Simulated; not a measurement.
# The stack of graphene under Cl-CC-Cl chair, shifted by two thirds of the diagonal under a gate, part 2 of 4

Wanted: Fermi level and gate voltage of the stack of graphene under Cl-CC-Cl chair, shifted by two thirds of the diagonal as it is charged.

Plane-wave DFT, PBE-D3(BJ), built-in PAW.

So far. Step 2 (Relaxation): The lattice constant a goes from 2.487 to 2.687 Å.

**3. Gated layer, added electrons 0, start network**

The slab is cut off from its images along the normal. A charged sheet stands for each gate, the layer takes the opposite charge, and a barrier ahead of the sheet keeps electrons from leaking to it. The uncharged case sets the zero; a dense mesh is needed because few carriers fill a small part of the zone.

The cell differs from the one that the last finished run ended in (c 45.592 → 44.490 Å).

input.yaml

```yaml
crystal:
  lattice:
    - [2.6868951133, 0.0, 0.0]
    - [-1.3434475566, 2.3269194254, 0.0]
    - [0.0, 0.0, 44.490489245]
  atoms:
    - { symbol: C, position: [0.6666666667, 0.3333333333, 0.4191907151] }
    - { symbol: C, position: [0.3333333333, 0.6666666667, 0.4191938192] }
    - { symbol: Cl, position: [0.3333333333, 0.6666666667, 0.4909728134] }
    - { symbol: C, position: [0.3333333333, 0.6666666667, 0.5303274908] }
    - { symbol: C, position: [0.0, 0.0, 0.5413242944] }
    - { symbol: Cl, position: [0.0, 0.0, 0.5808092849] }
  periodic: [true, true, false]
  symmetry: { detect: true }
kpoints:
  mp_grid: { grid: [114, 114, 1] }
  band_path:
    path: [[0, 0, 0], [0.5, 0, 0], [0.33333333, 0.33333333, 0], [0, 0, 0]]
    npoints: 16
hamiltonian:
  xc: pbe
  dispersion: d3bj
scf:
  occupations: { method: fermi_dirac, width: 0.02585 }
  convergence: { dr2_threshold: 1.0e-10 }
output:
  forces: true
  eigenvalues: true
  dos: { projected: true, e_range: [-3, 3], de: 0.01 }
  write_potential: true
  write_density: true
  volumetric_format: npy
  elf: true
external_charges:
  - { charge: 0, barrier: 10, axis: 3, height: 28.34, sigma: 0.25 }
```

The run is started by

```console
$ dft run input.yaml --threads 4 --pin off --max-ram 12288MiB --backend cpu --events-out ev --progress --plain --runs-dir out
```

Numbers of over 12 decimals in the logs are rounded to 6 here.

The program printed:

```text
[...]
Crystal: 6 atoms, lattice volume = 278.163 Å³
Basis set: ecut = 420 eV, 5507 PW (Γ), exchange–correlation on 36×36×600 points (8 copies of the dense FFT grid, shifted against one another)
Bands: 21, of which v1, the nominal top of the filled ones, is band 15 counted from 1 (14 counted from 0)
Symmetry: 6 space group operations
[...]
k-points: 1141 of 12996 (time reversal used)
[...]
SCF iter   1: F=—  HF=-3159.201253 eV  |F-HF|=—  |Δ(HF+E_count)|=         —  Δρ=4.99e-3  dr2=3.43e-1  ethr=1.77e-3  ⟨swp⟩=15.5  Hψ=247227  notcnv=0  defer=109
[...]
SCF iter  13: F=-3159.162343 eV  HF=-3159.162343 eV  |F-HF|=2.19e-10  |Δ(HF+E_count)|=   5.52e-9  Δρ=2.78e-8  dr2=2.29e-12  ethr=1.00e-12  ⟨swp⟩=9.9  Hψ=175231  notcnv=0
SCF 1 converged in 13 iterations: F = -3159.162343 eV  dr2 = 2.29e-12
[...]
NSCF: frozen V_eff on 49 k-points
[...]
SCF converged after 13 iterations
[...]
Free energy (F): -3159.162343 eV
[...]
Internal energy: -3159.161189 eV  (E = F + TS)
E sigma→0 (E₀):  -3159.161766 eV
Entropy (-TS):   -0.001154 eV (-0.192 meV/atom)
Fermi energy:    -3.356042 eV
[...]
--- Forces (eV/Å), atoms and charges each counted from 1 ---
  atom   1  C     -0.00000000     0.00000000     0.00037824
  atom   2  C      0.00000000    -0.00000000    -0.00051444
  atom   3  Cl    -0.00000000    -0.00000000     0.01425113
  atom   4  C     -0.00000000     0.00000000    -0.01528681
  atom   5  C      0.00000000    -0.00000000     0.01730381
  atom   6  Cl     0.00000000     0.00000000    -0.05549694
  external charge   1     0.00000000     0.00000000     0.03936411
  max |Σ_I F_I| component, the external charges' with the atoms': 9.03e-7 eV/Å
--- Band table (eV; the first three rows and the last of 1141) ---
  k-point 0: bands = [... 11 lower, -4.2797, -4.2797, -3.2138, -3.2138, -3.1564, -0.4642, -0.0079, 0.4199, ... 2 higher]
  k-point 1: bands = [... 11 lower, -4.2882, -4.2809, -3.2259, -3.2156, -3.1504, -0.4615, -0.0023, 0.4192, ... 2 higher]
  k-point 2: bands = [... 11 lower, -4.3136, -4.2845, -3.2565, -3.2210, -3.1381, -0.4534, 0.0140, 0.4180, ... 2 higher]
  k-point 1140: bands = [... 11 lower, -9.2609, -9.1968, -9.1521, -4.0959, -4.0793, -0.1587, 0.1280, 0.9482, ... 2 higher]
```

It took 5 min on 4 threads of Arm Neoverse V1, shared host; peak memory 4.9 GiB; 20 min of CPU time.

This step gave:

```yaml
energy_at_zero_smearing: -3159.1618 eV
potential_beyond_the_upper_barrier_and_gate_less_the_barrier_from_the_fermi_level: 2.429 eV
```

Running mean over a fixed 2.5 Å (it still follows the layers) of the planar mean; beyond a gate it holds the 10 eV model barrier. Electron's electrostatic potential energy less the Fermi level against z:

```
z (Å)  electron's electrostatic potential energy less the Fermi level (eV)
    4                                                                 4.28
    5                                                                 4.28
    6                                                                 4.28
    7                                                                 4.28
    8                                                                 4.28
    9                                                                 4.28
   10                                                                 4.28
   11                                                                 4.28
   12                                                                 4.28
   13                                                                 4.28
   14                                                                 4.28
   15                                                                 4.28
   16                                                                 4.21
   17                                                                 2.14
   18                                                                -6.59
   19                                                                -7.39
   20                                                                -2.21
   21                                                                -3.91
   22                                                                -7.21
   23                                                                -12.1
   24                                                                -10.6
   25                                                                -11.4
   26                                                                -6.31
   27                                                                -2.10
   28                                                                 5.82
   29                                                                 10.0
   30                                                                 12.4
   31                                                                 12.4
   32                                                                 12.4
   33                                                                 12.4
   34                                                                 12.4
   35                                                                 12.4
   36                                                                 12.4
   37                                                                 12.4
   38                                                                 12.4
   39                                                                 12.4
   40                                                                 12.4
```

The density of states has structure finer than the step of the table below, so its rows give means over 0.1 eV, whole bins alone (the curve runs from -3 to 1.99 eV). Peaks (eV: height): -2.62: 2.79, -1.72: 2.21, 0.71: 1.46, 1.72: 2.03, 1.90: 1.86.

Density of states against energy, zero at the Fermi level; means over each step:

```
energy (eV)  density of states (states/eV a cell)
       -2.9                                  1.71
       -2.8                                  1.84
       -2.7                                  2.09
       -2.6                                  2.46
       -2.5                                  1.92
       -2.4                                  1.79
       -2.3                                  1.66
       -2.2                                  1.59
       -2.1                                  1.55
       -2.0                                  1.53
       -1.9                                  1.55
       -1.8                                  1.64
       -1.7                                  1.82
       -1.6                                  1.48
       -1.5                                  1.34
       -1.4                                  1.25
       -1.3                                  1.18
       -1.2                                  1.12
       -1.1                                  1.08
       -1.0                                  1.07
       -0.9                                 0.671
       -0.8                                 0.509
       -0.7                                 0.477
       -0.6                                 0.475
       -0.5                                 0.476
       -0.4                                 0.480
       -0.3                                 0.487
       -0.2                                 0.496
       -0.1                                 0.508
        0.0                                 0.522
        0.1                                 0.512
        0.2                                 0.313
        0.3                                 0.560
        0.4                                 0.653
        0.5                                 0.748
        0.6                                 0.887
        0.7                                  1.25
        0.8                                  1.10
        0.9                                 0.974
        1.0                                 0.922
        1.1                                 0.894
        1.2                                 0.880
        1.3                                 0.875
        1.4                                 0.879
        1.5                                 0.899
        1.6                                 0.954
        1.7                                  1.39
        1.8                                  1.28
        1.9                                  1.61
```

Projected DOS per atom over height of the atomic layer and energy from the Fermi level. Layers: C2 Cl C C Cl from below.

Ten even steps from '0' (0.010 states/eV) to '9' (0.744 states/eV), each cell a mean:
```
11352
21232
21011
21011
31011
41011
21001
10000
02001
02001
02002
03002
03003
06005
06006
07007
19008
17007
27007
37008
48009
37007
```
Columns: height of the atomic layer (Å) from 18.7 to 25.8 (not evenly spaced); rows upwards: energy from the Fermi level (eV) from -2.98 to 1.97.

The electronic bands at the labelled points (eV, zero at the Fermi level):

```
  point  band 12  band 13  band 14  band 15  band 16  band 17  band 18  band 19
      Γ    -0.92    -0.92     0.14     0.14     0.20     2.89     3.35     3.78
halfway    -4.64    -3.98    -1.82    -0.90     1.33     2.27     3.53     4.92
      M    -6.36    -2.63    -2.60    -1.72     0.72     1.90     2.61     2.90
halfway    -6.68    -4.36    -3.57    -2.13     0.48     2.87     3.14     4.36
      K    -5.90    -5.84    -5.80    -0.74    -0.72     3.20     3.48     4.30
halfway    -4.69    -4.62    -2.70    -2.06     1.70     2.88     4.24     4.61
      Γ    -0.92    -0.92     0.14     0.14     0.20     2.89     3.35     3.78
```

Force by atom:

```
atom  x (eV/Å)  y (eV/Å)  z (eV/Å)    size
  C1    0.0000    0.0000    0.0004  0.0004
  C2    0.0000    0.0000   -0.0005  0.0005
 Cl3    0.0000    0.0000    0.0143  0.0143
  C4    0.0000    0.0000   -0.0153  0.0153
  C5    0.0000    0.0000    0.0173  0.0173
 Cl6    0.0000    0.0000   -0.0555  0.0555
```

ELF in the ca plane at fractional y = 0.667, with atoms of C and Cl within 0.2 Å of it. It is the smooth field of the valence electrons, not physical close to the nuclei.

Values, 5 rows by 16 columns, each cell a mean:
```
0.00 0.00 0.00 0.00 0.02 0.26 0.54 0.32 0.04 0.27 0.15 0.43 0.42 0.78 0.73 0.10
0.00 0.00 0.00 0.00 0.03 0.35 0.70 0.41 0.16 0.72 0.45 0.60 0.39 0.67 0.59 0.06
0.00 0.00 0.00 0.00 0.05 0.50 0.54 0.53 0.31 0.76 0.70 0.51 0.31 0.20 0.15 0.01
0.00 0.00 0.00 0.00 0.06 0.52 0.38 0.53 0.32 0.66 0.70 0.38 0.29 0.12 0.09 0.01
0.00 0.00 0.00 0.00 0.03 0.39 0.74 0.46 0.23 0.84 0.58 0.67 0.38 0.54 0.46 0.04
```
Columns run along c (16.0 Å, from fractional 0.28 to 0.63 of the cell), rows up along a (2.7 Å). Atoms in or near the plane, at fractional coordinates: C at (0.42, 0.33), Cl at (0.49, 0.33), C at (0.53, 0.33).

Valence density in the ca plane at fractional y = 0.667, with atoms of C and Cl within 0.2 Å of it. It is the smooth field of the valence electrons, not physical close to the nuclei.

Ten even steps from '0' (0.0 e/Å³) to '9' (1.8 e/Å³), each cell a mean:
```
00000000000000001332100001111012332235531000
00000000000000001332100001111012332235531000
00000000000000002442100013542123431124420000
00000000000000013674100026996446731012110000
00000000000000014896200038558779841000000000
00000000000000014896200037458779841001100000
00000000000000013774100027996457731011110000
00000000000000002443100013553224431123320000
```
Columns run along c (16.0 Å, from fractional 0.28 to 0.63 of the cell), rows up along a (2.7 Å). Atoms in or near the plane, at fractional coordinates: C at (0.42, 0.33), Cl at (0.49, 0.33), C at (0.53, 0.33).

Electrostatic potential energy in the ca plane at fractional y = 0.667, with atoms of C and Cl within 0.2 Å of it. With pseudopotentials it is smooth inside the atoms' cores, unlike the true potential.

Values in eV, 5 rows by 16 columns, each cell a mean:
```
  1   1   1   1   1  -1  -9  -2   0  -3  -3  -8  -9 -16  -8  -1
  1   1   1   1   1  -1 -11  -3  -1 -12  -8 -11  -7 -10  -5  -1
  1   1   1   1   1  -3 -43  -8  -4 -43 -29 -45 -10  -3  -2  -1
  1   1   1   1   1  -4 -51 -11  -4 -49 -34 -53 -12  -2  -1  -1
  1   1   1   1   1  -1 -16  -3  -2 -21 -14 -18  -7  -7  -4  -1
```
Columns run along c (16.0 Å, from fractional 0.28 to 0.63 of the cell; values clipped at the 3rd and 97th percentile), rows up along a (2.7 Å). Atoms in or near the plane, at fractional coordinates: C at (0.42, 0.33), Cl at (0.49, 0.33), C at (0.53, 0.33).

There is no gap.

**4. Gated layer, added electrons 0.5×10¹³ per cm²**

input.yaml: that of step 3 with these lines changed.

```diff
@@ -14,2 +14,3 @@
   symmetry: { detect: true }
+total_charge: -0.003126
 kpoints:
@@ -28,3 +29,2 @@
   eigenvalues: true
-  dos: { projected: true, e_range: [-3, 3], de: 0.01 }
   write_potential: true
@@ -32,4 +32,4 @@
   volumetric_format: npy
-  elf: true
 external_charges:
   - { charge: 0, barrier: 10, axis: 3, height: 28.34, sigma: 0.25 }
+  - { charge: 0.003126, axis: 3, height: 29.84, sigma: 0.33 }
```

The program printed:

```text
[...]
Crystal: 6 atoms, lattice volume = 278.163 Å³
Basis set: ecut = 420 eV, 5507 PW (Γ), exchange–correlation on 36×36×600 points (8 copies of the dense FFT grid, shifted against one another)
Bands: 22, of which v1, the nominal top of the filled ones, is band 15 counted from 1 (14 counted from 0)
Symmetry: 6 space group operations
[...]
k-points: 1141 of 12996 (time reversal used)
[...]
SCF iter   1: F=—  HF=-3160.344117 eV  |F-HF|=—  |Δ(HF+E_count)|=         —  Δρ=3.74e-2  dr2=1.03e1  ethr=3.10e-3  ⟨swp⟩=16.4  Hψ=258217  notcnv=0
[...]
SCF iter  13: F=-3159.169499 eV  HF=-3159.169499 eV  |F-HF|=1.02e-10  |Δ(HF+E_count)|=   2.23e-8  Δρ=5.78e-8  dr2=1.34e-11  ethr=1.00e-12  ⟨swp⟩=25.8  Hψ=272199  notcnv=0
SCF 1 converged in 13 iterations: F = -3159.169499 eV  dr2 = 1.34e-11
[...]
SCF converged after 13 iterations
Free energy (F): -3159.169499 eV
[...]
Internal energy: -3159.168347 eV  (E = F + TS)
E sigma→0 (E₀):  -3159.168923 eV
Entropy (-TS):   -0.001152 eV (-0.192 meV/atom)
Fermi energy:    -3.207795 eV
[...]
--- Forces (eV/Å), atoms and charges each counted from 1 ---
  atom   1  C     -0.00000000     0.00000000     0.00050840
  atom   2  C      0.00000000    -0.00000000    -0.00030801
  atom   3  Cl     0.00000000     0.00000000     0.01870544
  atom   4  C     -0.00000000     0.00000000    -0.01664875
  atom   5  C      0.00000000    -0.00000000     0.00500763
  atom   6  Cl     0.00000000     0.00000000    -0.04727894
  external charge   1     0.00000000     0.00000000     0.04015760
  external charge   2     0.00000000     0.00000000    -0.00014119
  max |Σ_I F_I| component, the external charges' with the atoms': 2.18e-6 eV/Å
--- Band table (eV; the first three rows and the last of 1141) ---
  k-point 0: bands = [... 11 lower, -4.1413, -4.1413, -3.0736, -3.0736, -3.0293, -0.3398, 0.1311, 0.5584, ... 3 higher]
  k-point 1: bands = [... 11 lower, -4.1498, -4.1425, -3.0865, -3.0754, -3.0226, -0.3370, 0.1367, 0.5578, ... 3 higher]
  k-point 2: bands = [... 11 lower, -4.1753, -4.1461, -3.1175, -3.0808, -3.0099, -0.3289, 0.1530, 0.5566, ... 3 higher]
  k-point 1140: bands = [... 11 lower, -9.1272, -9.0574, -9.0095, -3.9483, -3.9316, -0.0304, 0.2697, 1.0831, ... 3 higher]
```

The job ended after 4.8 min (4 threads; peak memory 5 GiB).

Numbers from this step:

| Quantity | Value |
| --- | --- |
| energy at zero smearing | -3159.1689 eV |
| potential beyond the upper barrier and gate, less the barrier, from the Fermi level | 2.133 eV |

Electronic bands along the path, in eV, zero at the Fermi level:

```
  point  band 12  band 13  band 14  band 15  band 16  band 17  band 18  band 19
      Γ    -0.93    -0.93     0.13     0.13     0.18     2.87     3.34     3.77
halfway    -4.65    -3.99    -1.83    -0.90     1.31     2.26     3.51     4.92
      M    -6.36    -2.64    -2.60    -1.73     0.72     1.89     2.60     2.89
halfway    -6.69    -4.37    -3.58    -2.13     0.48     2.86     3.13     4.35
      K    -5.92    -5.85    -5.80    -0.74    -0.72     3.18     3.48     4.29
halfway    -4.70    -4.62    -2.71    -2.07     1.68     2.87     4.24     4.60
      Γ    -0.93    -0.93     0.13     0.13     0.18     2.87     3.34     3.77
```

Against the uncharged case this takes +0.30 V.

**5. Gated layer, added electrons -0.5×10¹³ per cm²**

input.yaml: that of step 4 with these lines changed.

```diff
@@ -14,3 +14,3 @@
   symmetry: { detect: true }
-total_charge: -0.003126
+total_charge: 0.003126
 kpoints:
@@ -34,2 +34,2 @@
   - { charge: 0, barrier: 10, axis: 3, height: 28.34, sigma: 0.25 }
-  - { charge: 0.003126, axis: 3, height: 29.84, sigma: 0.33 }
+  - { charge: -0.003126, axis: 3, height: 29.84, sigma: 0.33 }
```

The program printed:

```text
[...]
Crystal: 6 atoms, lattice volume = 278.163 Å³
Basis set: ecut = 420 eV, 5507 PW (Γ), exchange–correlation on 36×36×600 points (8 copies of the dense FFT grid, shifted against one another)
Bands: 21, of which v1, the nominal top of the filled ones, is band 15 counted from 1 (14 counted from 0)
Symmetry: 6 space group operations
[...]
k-points: 1141 of 12996 (time reversal used)
[...]
--- Band table (eV; the first three rows and the last of 1141) ---
  k-point 0: bands = [... 11 lower, -4.4183, -4.4183, -3.3541, -3.3541, -3.2839, -0.5893, -0.1469, 0.2811, ... 2 higher]
  k-point 1: bands = [... 11 lower, -4.4269, -4.4195, -3.3657, -3.3559, -3.2785, -0.5866, -0.1413, 0.2805, ... 2 higher]
  k-point 2: bands = [... 11 lower, -4.4523, -4.4232, -3.3959, -3.3613, -3.2665, -0.5786, -0.1248, 0.2792, ... 2 higher]
  k-point 1140: bands = [... 11 lower, -9.3949, -9.3362, -9.2948, -4.2435, -4.2271, -0.2873, -0.0140, 0.8130, ... 2 higher]
[key lines of the parts left out:]
SCF converged after 13 iterations
Free energy (F): -3159.154314 eV
Fermi energy:    -3.504380 eV
```

Wall time 4.7 min (4 threads); peak memory 4.9 GiB; 19 min of CPU time.

Against the uncharged case this takes -0.30 V.

(Part 2 of 4 ends here.)

[Logs are printed without paths, hosts, clocks, repeated set-up lines and the standing remarks that a program may print on its own settings, such as how far it seeks lower states.]

[Hosts, paths, dates, database ids (printed as entryN), source tags and the programs' standing remarks are cut or masked in the printed files.]

[Maps of the electrostatic potential energy from the program leave out the sawtooth potential of an applied field or a dipole correction, so their vacuum need not be flat; planar profiles and work functions include it.]

[The density of states shown here was stored with 400 of the rows of the run's finer table, so its peaks can read low, often by over a quarter, or be missed, and its means over a window can be off by a tenth or more.]
